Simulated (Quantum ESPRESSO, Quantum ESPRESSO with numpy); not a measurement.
# Sr2TeSe (invented, alpha-NaFeO2 type): Seebeck coefficient, 600 K against p-type doping, fitted and tested on a withheld row

System: Sr2TeSe (invented, alpha-NaFeO2 type), 1 Se, 1 Te and 2 Sr in the cell, space group R-3m. Cell as run: a = 7.986, b = 7.986, c = 7.986 Å, angles 33.4, 33.4, 33.4°, 4 atoms. From the study “Band extrema and thermoelectric coefficients of Sr2TeSe (invented, alpha-NaFeO2 type)”.

Method: DFT PBE, scalar-relativistic, plane waves, GBRV ultrasoft pseudopotentials (Quantum ESPRESSO 7.5). Settings shared by all rows: cutoff 40 Ry. Semilocal functionals usually give gaps that are too small, and light masses that are too light along with them. Spin–orbit coupling is left out, which can shift and split bands of the heavier elements. The structure was built on a prototype and is not known to exist; its stability against other structures was not tested.

Mean of the diagonal.

Computed values, one withheld:

| p-type doping (cm⁻³) | Seebeck coefficient, 600 K (μV/K) |
| --- | --- |
| 1.000e17 | 806.7 |
| 1.000e18 | 608.4 |
| 3.000e18 | ? |
| 1.000e19 | 411.1 |
| 3.000e19 | 319.0 |
| 1.000e20 | 223.4 |
| 3.000e20 | 148.3 |
| 1.000e21 | 87.8 |

**Question.** Fit the rows given and predict the Seebeck coefficient, 600 K at p-type doping = 3.000e18 cm⁻³.

**Law.** For a non-degenerate semiconductor the Seebeck coefficient moves by (k/e) ln 10 = 198 μV/K for each decade of carriers, a straight line in log10 n. Only rows with |S| over 200 μV/K (a picked bound, near the onset of degeneracy) and past any maximum of |S| are used. In symbols, S = c0 + c1 log10 n, with Seebeck coefficient, 600 K in μV/K.

**Fit.** Least squares on 5 rows: the means are 18.6954 for log10 n and 473.72 for the value; the sums about the means are Sxx = 5.76362 and Sxy = -1124.76. So c1 = Sxy/Sxx = -195.148 and c0 = 473.72 − c1 × 18.6954 = 4122.1.

```csv
p-type doping (cm⁻³),log10 n,computed,fit,computed − fit
1.000e17,17,806.7,804.58,2.12
1.000e18,18,608.4,609.44,-1.04
1.000e19,19,411.1,414.29,-3.19
3.000e19,19.477,319.0,321.20,-2.20
1.000e20,20,223.4,219.14,4.26
```

The slope is -195 μV/K a decade, 98 % of the non-degenerate 198.

**Prediction.** At p-type doping = 3.000e18 cm⁻³, log10 n = 18.477, so the law predicts 516.35 μV/K. The computed value is 514.0 μV/K, 2.35 below the prediction (0.5 % of it). The row lies between fitted rows, so this is an interpolation. The miss is about equal to the rms residual of the fit, 2.78.

Wall times in the study that this comes from, which may hold more runs than are used here (Quantum ESPRESSO's pw.x, PBE, Sr2TeSe, 4 atoms, cutoff 40 Ry), all on 4 MPI ranks of Arm Neoverse V1, shared host:

| run | k-mesh | dense mesh | runs | wall time |
| --- | --- | --- | --- | --- |
| SCF | 6×6×6 | – | 2 | 35 to 44 s each |
| cell relaxation | 6×6×6 | – | 1 | 6.8 min |
| states at fixed density | 12×12×12 | 12×12×12 | 1 | 3.6 min |
| bands at fixed density | – | – | 2 | 64 s to 2.4 min each |

Each time is that of one step. Some steps read the files of earlier runs, which need not all be listed here.

[Launcher and loader lines and one remark on files are left out of these logs.]

[Logs are printed without paths, hosts, clocks, repeated set-up lines and the standing remarks that a program may print on its own settings, such as how far it seeks lower states.]

[Hosts, paths, dates, database ids (printed as entryN), source tags and the programs' standing remarks are cut or masked in the printed files.]
